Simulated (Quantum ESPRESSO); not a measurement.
# 1T-HfS2, 1 layer, rectangular cell, stepped through strain along the second axis, part 4 of 7

Aim: how the results for 1T-HfS2, 1 layer, rectangular cell change with strain along the second axis.

Quantum ESPRESSO 7.5; plane-wave DFT, PBE, GBRV ultrasoft pseudopotentials.

So far. Step 2 (Variable-cell relaxation of the reference):  The last row is no step: it is a fresh SCF in the final cell with a new plane-wave basis, +1 meV from the row before. Step 3 (Relaxing the ions, -4 %): The relaxation lowers the energy by 6 meV an atom.

### Step 6. Bands along a path, -4 %

Bands along a path place the edges.

The input, m0.bands.in:

```
&control
  prefix = 'm0.bands'
  outdir = './out'
  pseudo_dir = './pseudo'
  calculation = 'bands'
/
&system
  ibrav = 0
  nat = 6
  ntyp = 2
  ecutwfc = 40
  ecutrho = 200
  occupations = 'smearing'
  smearing = 'fd'
  degauss = 0.002
  nbnd = 30
/
&electrons
  conv_thr = 1e-07
  mixing_beta = 0.4
  electron_maxstep = 120
  mixing_mode = 'plain'
/
ATOMIC_SPECIES
  S   32.0600  s_pbe_v1.4.uspp.F.UPF
  Hf  178.4900  hf_pbe_v1.uspp.F.UPF
CELL_PARAMETERS angstrom
  3.65470642900000 0.00000000000000 0.00000000000000
  0.00000000000000 6.07445248800000 0.00000000000000
  0.00000000000000 0.00000000000000 18.21215919100000
ATOMIC_POSITIONS crystal
  S   0.500000000000 0.163216676900 0.418932689700
  S   0.000000000000 0.663216682100 0.418932692500
  Hf  0.000000000000 0.000000000000 0.500000000000
  Hf  0.500000000000 0.500000000000 0.500000000000
  S   0.000000000000 0.336783317800 0.581067307500
  S   0.500000000000 0.836783323000 0.581067310300
K_POINTS crystal_b
5
  0.0000000000 0.0000000000 0.0000000000 12
  0.5000000000 0.0000000000 0.0000000000 12
  0.5000000000 0.5000000000 0.0000000000 12
  0.0000000000 0.5000000000 0.0000000000 12
  0.0000000000 0.0000000000 0.0000000000 1
```

The run is started by

```
> cp -r out/m0.scf.save out/m0.bands.save
> cp out/m0.scf.xml out/m0.bands.xml
> OMP_NUM_THREADS=1 mpirun -n 4 pw.x -nk 4 -in m0.bands.in > m0.bands.out
```

The log of the run:

```text
[banner, memory and clock lines left out]
Program PWSCF v.7.5 starts

          URL

     Atomic positions and unit cell read from directory:
     ./out/m0.bands.save/

     Found identity + ( -0.5000 -0.5000  0.0000) symmetry
     This is a supercell, fractional translations are disabled
     Message from routine setup:
     using ibrav=0 with symmetry is DISCOURAGED, use correct ibrav instead

     G-vector sticks info

     bravais-lattice index     =            0
     lattice parameter (alat)  =       6.9064  a.u.
     unit-cell volume          =    2728.4605 (a.u.)^3
     number of atoms/cell      =            6
     number of atomic types    =            2
     number of electrons       =        48.00
     number of Kohn-Sham states=           30
     kinetic-energy cutoff     =      40.0000  Ry
     charge density cutoff     =     200.0000  Ry
     Exchange-correlation= SLA  PW   PBE  PBE
                           (   1   4   3   4   0   0   0)

     celldm(1)=   6.906394  celldm(2)=   0.000000  celldm(3)=   0.000000
     celldm(4)=   0.000000  celldm(5)=   0.000000  celldm(6)=   0.000000

     crystal axes: (cart. coord. in units of alat)
               a(1) = (   1.000000   0.000000   0.000000 )
               a(2) = (   0.000000   1.662090   0.000000 )
               a(3) = (   0.000000   0.000000   4.983207 )

     reciprocal axes: (cart. coord. in units 2 pi/alat)
               b(1) = (  1.000000  0.000000  0.000000 )
               b(2) = (  0.000000  0.601652  0.000000 )
               b(3) = (  0.000000  0.000000  0.200674 )

     PseudoPot. # 1 for S  read from file:
     ./pseudo/s_pbe_v1.4.uspp.F.UPF
     Pseudo is Ultrasoft + core correction, Zval =  6.0
     Generated by new atomic code, or converted to UPF format
     Using radial grid of  907 points,  6 beta functions with:
                l(1) =   0
                l(2) =   0
                l(3) =   1
                l(4) =   1
                l(5) =   2
                l(6) =   2
     Q(r) pseudized with  8 coefficients,  rinner =    1.300   1.300   1.300
                                                       1.300   1.300

     PseudoPot. # 2 for Hf read from file:
     ./pseudo/hf_pbe_v1.uspp.F.UPF
     Pseudo is Ultrasoft + core correction, Zval = 12.0
     Generated by new atomic code, or converted to UPF format
     Using radial grid of  921 points,  8 beta functions with:
                l(1) =   0
                l(2) =   0
                l(3) =   0
                l(4) =   1
                l(5) =   1
                l(6) =   2
                l(7) =   2
                l(8) =   3
     Q(r) pseudized with  6 coefficients,  rinner =    1.200   1.200   1.200
                                                       1.200   1.200   1.200
                                                       1.200

     atomic species   valence    mass     pseudopotential
     S                 6.00    32.06000     S ( 1.00)
     Hf               12.00   178.49000     Hf( 1.00)

      4 Sym. Ops., with inversion, found

   Cartesian axes

     site n.     atom                  positions (alat units)
         1        S      tau(   1) = (   0.5000000   0.2712809   2.0876284  )
         2        S      tau(   2) = (   0.0000000   1.1023261   2.0876284  )
         3        Hf     tau(   3) = (   0.0000000   0.0000000   2.4916036  )
         4        Hf     tau(   4) = (   0.5000000   0.8310452   2.4916036  )
         5        S      tau(   5) = (   0.0000000   0.5597643   2.8955788  )
         6        S      tau(   6) = (   0.5000000   1.3908095   2.8955788  )

     number of k points=    49  Fermi-Dirac smearing, width (Ry)=  0.0020
                       cart. coord. in units 2pi/alat
        k(    1) = (   0.0000000   0.0000000   0.0000000), wk =   0.0408163
        k(    2) = (   0.0416667   0.0000000   0.0000000), wk =   0.0408163
        k(    3) = (   0.0833333   0.0000000   0.0000000), wk =   0.0408163
        k(    4) = (   0.1250000   0.0000000   0.0000000), wk =   0.0408163
        k(    5) = (   0.1666667   0.0000000   0.0000000), wk =   0.0408163
        k(    6) = (   0.2083333   0.0000000   0.0000000), wk =   0.0408163
        k(    7) = (   0.2500000   0.0000000   0.0000000), wk =   0.0408163
        k(    8) = (   0.2916667   0.0000000   0.0000000), wk =   0.0408163
        k(    9) = (   0.3333333   0.0000000   0.0000000), wk =   0.0408163
        k(   10) = (   0.3750000   0.0000000   0.0000000), wk =   0.0408163
        k(   11) = (   0.4166667   0.0000000   0.0000000), wk =   0.0408163
        k(   12) = (   0.4583333   0.0000000   0.0000000), wk =   0.0408163
        k(   13) = (   0.5000000   0.0000000   0.0000000), wk =   0.0408163
        k(   14) = (   0.5000000   0.0250688   0.0000000), wk =   0.0408163
        k(   15) = (   0.5000000   0.0501377   0.0000000), wk =   0.0408163
        k(   16) = (   0.5000000   0.0752065   0.0000000), wk =   0.0408163
        k(   17) = (   0.5000000   0.1002753   0.0000000), wk =   0.0408163
        k(   18) = (   0.5000000   0.1253442   0.0000000), wk =   0.0408163
        k(   19) = (   0.5000000   0.1504130   0.0000000), wk =   0.0408163
        k(   20) = (   0.5000000   0.1754818   0.0000000), wk =   0.0408163
        k(   21) = (   0.5000000   0.2005507   0.0000000), wk =   0.0408163
        k(   22) = (   0.5000000   0.2256195   0.0000000), wk =   0.0408163
        k(   23) = (   0.5000000   0.2506883   0.0000000), wk =   0.0408163
        k(   24) = (   0.5000000   0.2757572   0.0000000), wk =   0.0408163
        k(   25) = (   0.5000000   0.3008260   0.0000000), wk =   0.0408163
        k(   26) = (   0.4583333   0.3008260   0.0000000), wk =   0.0408163
        k(   27) = (   0.4166667   0.3008260   0.0000000), wk =   0.0408163
        k(   28) = (   0.3750000   0.3008260   0.0000000), wk =   0.0408163
        k(   29) = (   0.3333333   0.3008260   0.0000000), wk =   0.0408163
        k(   30) = (   0.2916667   0.3008260   0.0000000), wk =   0.0408163
        k(   31) = (   0.2500000   0.3008260   0.0000000), wk =   0.0408163
        k(   32) = (   0.2083333   0.3008260   0.0000000), wk =   0.0408163
        k(   33) = (   0.1666667   0.3008260   0.0000000), wk =   0.0408163
        k(   34) = (   0.1250000   0.3008260   0.0000000), wk =   0.0408163
        k(   35) = (   0.0833333   0.3008260   0.0000000), wk =   0.0408163
        k(   36) = (   0.0416667   0.3008260   0.0000000), wk =   0.0408163
        k(   37) = (   0.0000000   0.3008260   0.0000000), wk =   0.0408163
        k(   38) = (   0.0000000   0.2757572   0.0000000), wk =   0.0408163
        k(   39) = (   0.0000000   0.2506883   0.0000000), wk =   0.0408163
[...]
-4.2582  -4.2582  -4.1024  -4.1024  -3.2585  -3.2585  -2.7582  -2.7582
    -0.6909  -0.6909   2.2085   2.2085   2.8052   2.8052

          k = 0.4167 0.3008 0.0000 ( 11716 PWs)   bands (ev):

   -63.7150 -63.7150 -32.4885 -32.4885 -32.3547 -32.3547 -32.3171 -32.3171
   -13.6249 -13.6248 -13.1747 -13.1747  -6.5586  -6.5586  -5.0326  -5.0326
    -4.2434  -4.2434  -4.1062  -4.1062  -3.2240  -3.2240  -2.8397  -2.8397
    -0.6038  -0.6038   2.1258   2.1258   2.7849   2.7849

          k = 0.3750 0.3008 0.0000 ( 11678 PWs)   bands (ev):

   -63.7152 -63.7152 -32.4792 -32.4792 -32.3562 -32.3562 -32.3175 -32.3175
   -13.6301 -13.6301 -13.2344 -13.2344  -6.3953  -6.3953  -5.0926  -5.0926
    -4.2374  -4.2374  -4.1361  -4.1361  -3.1465  -3.1465  -2.9528  -2.9528
    -0.4706  -0.4706   1.9841   1.9841   2.7535   2.7535

          k = 0.3333 0.3008 0.0000 ( 11664 PWs)   bands (ev):

   -63.7155 -63.7155 -32.4674 -32.4674 -32.3581 -32.3581 -32.3180 -32.3180
   -13.6467 -13.6467 -13.2992 -13.2992  -6.1852  -6.1852  -5.1452  -5.1452
    -4.2862  -4.2862  -4.1539  -4.1539  -3.1076  -3.1076  -2.9974  -2.9974
    -0.3027  -0.3027   1.7904   1.7904   2.7135   2.7135

          k = 0.2917 0.3008 0.0000 ( 11646 PWs)   bands (ev):

   -63.7159 -63.7159 -32.4538 -32.4538 -32.3602 -32.3601 -32.3184 -32.3184
   -13.6844 -13.6844 -13.3523 -13.3523  -5.9468  -5.9468  -5.1835  -5.1835
    -4.3993  -4.3993  -4.1252  -4.1252  -3.2305  -3.2305  -2.8569  -2.8569
    -0.1093  -0.1093   1.5570   1.5570   2.6645   2.6645

          k = 0.2500 0.3008 0.0000 ( 11648 PWs)   bands (ev):

   -63.7163 -63.7163 -32.4398 -32.4398 -32.3621 -32.3621 -32.3185 -32.3185
   -13.7470 -13.7470 -13.3830 -13.3830  -5.7048  -5.7048  -5.2098  -5.2098
    -4.5204  -4.5204  -4.0676  -4.0676  -3.3514  -3.3514  -2.7095  -2.7095
     0.1024   0.1024   1.2950   1.2950   2.5998   2.5998

          k = 0.2083 0.3008 0.0000 ( 11602 PWs)   bands (ev):

   -63.7166 -63.7166 -32.4265 -32.4265 -32.3636 -32.3636 -32.3182 -32.3182
   -13.8253 -13.8253 -13.3942 -13.3942  -5.4894  -5.4894  -5.2358  -5.2358
    -4.6070  -4.6070  -3.9885  -3.9885  -3.4434  -3.4434  -2.5853  -2.5853
     0.3258   0.3258   1.0143   1.0143   2.5063   2.5063

          k = 0.1667 0.3008 0.0000 ( 11610 PWs)   bands (ev):

   -63.7170 -63.7170 -32.4154 -32.4154 -32.3644 -32.3644 -32.3173 -32.3173
   -13.9053 -13.9053 -13.3946 -13.3946  -5.3331  -5.3331  -5.2714  -5.2714
    -4.6277  -4.6277  -3.9281  -3.9281  -3.4566  -3.4566  -2.4981  -2.4981
     0.5297   0.5297   0.7515   0.7515   2.3783   2.3783

          k = 0.1250 0.3008 0.0000 ( 11594 PWs)   bands (ev):

   -63.7173 -63.7173 -32.4073 -32.4073 -32.3642 -32.3642 -32.3159 -32.3159
   -13.9764 -13.9764 -13.3905 -13.3905  -5.3474  -5.3474  -5.2092  -5.2092
    -4.5825  -4.5825  -3.9519  -3.9519  -3.3357  -3.3357  -2.4502  -2.4502
     0.3825   0.3825   0.8493   0.8493   2.2235   2.2235

          k = 0.0833 0.3008 0.0000 ( 11600 PWs)   bands (ev):

   -63.7175 -63.7175 -32.4023 -32.4023 -32.3634 -32.3634 -32.3142 -32.3142
   -14.0314 -14.0314 -13.3857 -13.3857  -5.4060  -5.4060  -5.1445  -5.1445
    -4.4963  -4.4963  -4.0389  -4.0389  -3.1392  -3.1392  -2.4339  -2.4339
     0.1200   0.1200   1.0927   1.0928   2.0484   2.0484

          k = 0.0417 0.3008 0.0000 ( 11584 PWs)   bands (ev):

   -63.7177 -63.7177 -32.3998 -32.3998 -32.3626 -32.3626 -32.3128 -32.3128
   -14.0660 -14.0660 -13.3822 -13.3822  -5.4480  -5.4480  -5.1087  -5.1087
    -4.3897  -4.3897  -4.1491  -4.1491  -2.9651  -2.9650  -2.4355  -2.4355
    -0.0786  -0.0786   1.3331   1.3331   1.8589   1.8589

          k = 0.0000 0.3008 0.0000 ( 11580 PWs)   bands (ev):

   -63.7177 -63.7177 -32.3991 -32.3991 -32.3622 -32.3622 -32.3122 -32.3122
   -14.0778 -14.0778 -13.3810 -13.3810  -5.4629  -5.4629  -5.0972  -5.0972
    -4.2928  -4.2928  -4.2474  -4.2474  -2.8943  -2.8943  -2.4391  -2.4391
    -0.1541  -0.1540   1.4871   1.4871   1.7235   1.7235

          k = 0.0000 0.2758 0.0000 ( 11564 PWs)   bands (ev):

   -63.7183 -63.7171 -32.4125 -32.3883 -32.3610 -32.3607 -32.3162 -32.3082
   -14.1709 -13.9852 -13.3853 -13.3735  -5.4984  -5.4772  -5.0889  -5.0859
    -4.4005  -4.3018  -4.2906  -4.0377  -2.9473  -2.8285  -2.5068  -2.3911
    -0.2351  -0.0699   1.3543   1.6158   1.6273   1.8209

          k = 0.0000 0.2507 0.0000 ( 11591 PWs)   bands (ev):

   -63.7189 -63.7166 -32.4266 -32.3831 -32.3589 -32.3539 -32.3201 -32.3044
   -14.2620 -13.8963 -13.3876 -13.3613  -5.5776  -5.5324  -5.0914  -5.0421
    -4.4730  -4.3170  -4.2952  -3.7940  -2.9877  -2.7505  -2.5904  -2.3652
    -0.3109   0.0147   1.2171   1.5322   1.7409   1.9199

          k = 0.0000 0.2256 0.0000 ( 11615 PWs)   bands (ev):

   -63.7195 -63.7160 -32.4405 -32.3825 -32.3565 -32.3428 -32.3239 -32.3006
   -14.3492 -13.8149 -13.3886 -13.3420  -5.6936  -5.6083  -5.1107  -4.9736
    -4.4668  -4.3369  -4.3062  -3.5307  -3.0166  -2.6848  -2.6616  -2.3627
    -0.3800   0.0974   1.0760   1.4383   1.8625   2.0207

          k = 0.0000 0.2006 0.0000 ( 11625 PWs)   bands (ev):

   -63.7200 -63.7155 -32.4539 -32.3837 -32.3540 -32.3304 -32.3274 -32.2971
   -14.4308 -13.7452 -13.3889 -13.3132  -5.8361  -5.6901  -5.1278  -4.8889
    -4.4144  -4.3602  -4.3221  -3.2571  -3.0356  -2.7840  -2.5636  -2.3833
    -0.4415   0.1758   0.9317   1.3458   1.9807   2.1234

          k = 0.0000 0.1755 0.0000 ( 11643 PWs)   bands (ev):

   -63.7205 -63.7150 -32.4663 -32.3856 -32.3516 -32.3307 -32.3182 -32.2938
   -14.5055 -13.6906 -13.3888 -13.2738  -5.9901  -5.7701  -5.1300  -4.7931
    -4.3850  -4.3473  -4.3414  -3.0466  -2.9808  -2.8806  -2.4590  -2.4256
    -0.4954   0.2479   0.7861   1.2551   2.0947   2.2272

          k = 0.0000 0.1504 0.0000 ( 11649 PWs)   bands (ev):

   -63.7210 -63.7145 -32.4775 -32.3875 -32.3493 -32.3337 -32.3069 -32.2908
   -14.5723 -13.6513 -13.3884 -13.2252  -6.1423  -5.8438  -5.1158  -4.6899
    -4.4099  -4.3621  -4.2861  -3.0518  -2.9667  -2.7083  -2.4865  -2.3509
    -0.5416   0.3123   0.6418   1.1672   2.2030   2.3309

          k = 0.0000 0.1253 0.0000 ( 11647 PWs)   bands (ev):

   -63.7213 -63.7141 -32.4873 -32.3893 -32.3473 -32.3362 -32.2968 -32.2882
   -14.6303 -13.6250 -13.3879 -13.1721  -6.2830  -5.9089  -5.0877  -4.5833
    -4.4335  -4.3826  -4.2438  -3.0530  -3.0348  -2.5613  -2.4472  -2.2431
    -0.5805   0.3668   0.5026   1.0837   2.3034   2.4322

          k = 0.0000 0.1003 0.0000 ( 11631 PWs)   bands (ev):

   -63.7217 -63.7138 -32.4956 -32.3908 -32.3456 -32.3384 -32.2882 -32.2859
   -14.6787 -13.6082 -13.3875 -13.1201  -6.4057  -5.9636  -5.0494  -4.4781
    -4.4544  -4.4015  -4.2272  -3.0799  -3.0519  -2.6439  -2.2062  -2.1402
    -0.6123   0.3734   0.4090   1.0078   2.3929   2.5273

          k = 0.0000 0.0752 0.0000 ( 11633 PWs)   bands (ev):

   -63.7219 -63.7135 -32.5022 -32.3921 -32.3443 -32.3401 -32.2842 -32.2814
   -14.7169 -13.5979 -13.3871 -13.0744  -6.5055  -6.0071  -5.0059  -4.4718
    -4.4173  -4.3805  -4.2349  -3.1030  -3.0498  -2.7261  -2.0484  -1.9960
    -0.6371   0.2606   0.4360   0.9444   2.4680   2.6110

          k = 0.0000 0.0501 0.0000 ( 11629 PWs)   bands (ev):

   -63.7221 -63.7133 -32.5069 -32.3930 -32.3433 -32.3414 -32.2829 -32.2764
   -14.7445 -13.5917 -13.3868 -13.0390  -6.5792  -6.0386  -4.9639  -4.4847
    -4.4293  -4.2992  -4.2576  -3.1103  -3.0476  -2.7979  -1.9746  -1.8298
    -0.6550   0.1715   0.4470   0.8988   2.5251   2.6773

          k = 0.0000 0.0251 0.0000 ( 11615 PWs)   bands (ev):

   -63.7222 -63.7132 -32.5099 -32.3935 -32.3427 -32.3421 -32.2821 -32.2733
   -14.7612 -13.5885 -13.3866 -13.0166  -6.6243  -6.0577  -4.9323  -4.4927
    -4.4367  -4.2808  -4.2440  -3.1103  -3.0461  -2.8478  -1.9263  -1.7218
    -0.6658   0.1139   0.4473   0.8730   2.5608   2.7200

          k = 0.0000 0.0000 0.0000 ( 11635 PWs)   bands (ev):

   -63.7223 -63.7132 -32.5109 -32.3937 -32.3425 -32.3424 -32.2818 -32.2723
   -14.7668 -13.5875 -13.3866 -13.0090  -6.6395  -6.0640  -4.9204  -4.4954
    -4.4392  -4.2905  -4.2243  -3.1095  -3.0455  -2.8659  -1.9094  -1.6842
    -0.6694   0.0939   0.4457   0.8650   2.5729   2.7348

     XML data file, pseudopotentials, collected wavefunctions

                                        0.00s GPU  (     575 calls)
```

Wall time 84 s (4 MPI ranks of Arm Neoverse V1, shared host); peak memory 0.58 GiB; 5.6 min of CPU time.

Band numbers count within the set of bands kept for display. The electronic bands at the labelled points (eV, zero at the highest filled level of the SCF mesh; v1 is the highest filled band, c1 the lowest empty one):

| point | v4 | v3 | v2 | v1 | c1 | c2 | c3 | c4 |
| --- | --- | --- | --- | --- | --- | --- | --- | --- |
| Γ | -1.36 | -1.18 | -0.23 | 0.00 | 1.01 | 1.78 | 2.13 | 2.55 |
| halfway | -1.98 | -1.73 | -1.20 | -0.71 | 2.23 | 2.35 | 2.43 | 3.58 |
| X | -2.25 | -2.25 | -1.43 | -1.43 | 2.57 | 2.57 | 2.96 | 2.96 |
| halfway | -1.81 | -1.81 | -1.50 | -1.50 | 1.63 | 1.63 | 3.81 | 3.81 |
| S | -1.58 | -1.58 | -1.04 | -1.04 | 0.96 | 0.96 | 3.92 | 3.92 |
| halfway | -1.67 | -1.67 | -1.03 | -1.03 | 1.79 | 1.79 | 2.98 | 2.98 |
| Y | -1.21 | -1.21 | -0.75 | -0.75 | 1.53 | 1.53 | 3.17 | 3.17 |
| halfway | -1.28 | -1.02 | -0.80 | -0.67 | 1.14 | 2.00 | 2.33 | 2.85 |
| Γ | -1.36 | -1.18 | -0.23 | 0.00 | 1.01 | 1.78 | 2.13 | 2.55 |

Along this path the valence top lies at Γ and the conduction bottom at S.

[end of part 4 of 7]

[Logs are printed without paths, hosts, clocks, repeated set-up lines and the standing remarks that a program may print on its own settings, such as how far it seeks lower states.]

[Hosts, paths, dates, database ids (printed as entryN), source tags and the programs' standing remarks are cut or masked in the printed files.]

[Maps of the electrostatic potential energy from the unnamed code leave out the sawtooth potential of an applied field or a dipole correction, so their vacuum need not be flat; planar profiles and work functions include it.]
